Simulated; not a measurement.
Records of electronic-structure calculations.

## CePbSe3 (model cell, started as cubic perovskite with Ce in the octahedra): relaxing the cell for a phonon run

The structure is cubic, space group Pm-3m (No. 221). Conventional cell: a = 5.512 Å, b = 5.512 Å, c = 5.512 Å, α = 90.00°, β = 90.00°, γ = 90.00°. Pb has 12 Se at 3.90 Å nearest. Ce has 6 Se at 2.76 Å nearest. Nearest to Se lie 2 Ce at 2.76 Å. Farther neighbours and most contacts between anions are not listed.

```yaml
method: DFT PBE, scalar-relativistic, plane waves, PAW; PAW set soft_1
program: unnamed code
settings_of_one_run: cutoff 420 eV, 6×6×6 k-mesh, Gaussian occupations, smearing width 0.01 eV, PAW set soft 1
cost: 3 runs, 25 s in all on 4 threads of Arm Neoverse V2, shared host (the runs of this entry)
notes: The structure was built from a prototype and need not be the compound’s stable phase. The runs are without spin polarisation, although Ce often carries a moment. The 4f shell is treated without a U, so valence and screening may be off. Spin-orbit coupling is left out, which can matter for the heavy elements here. The starting cell was built on a prototype and not taken from a measurement, so the phase need not exist.
space_group_after_relaxation_within_0p01_a: Pm-3m
lattice_constant_a: 5.512 Å
lattice_constant_b: 5.512 Å
lattice_constant_c: 5.512 Å
volume_per_atom: 33.5 Å³
gap_on_the_k_mesh: 0.207 eV
```

The forces vanish by symmetry and the pressure is -0.009 GPa, within the tolerances set. The cell now holds 33.49 Å³/atom. The relaxation keeps the symmetry of its start, so it says nothing on stability against lower symmetry.

[Logs are printed without paths, hosts, clocks, repeated set-up lines and the standing remarks that a program may print on its own settings, such as how far it seeks lower states.]

[Hosts, paths, dates, database ids (printed as entryN), source tags and the programs' standing remarks are cut or masked in the printed files.]
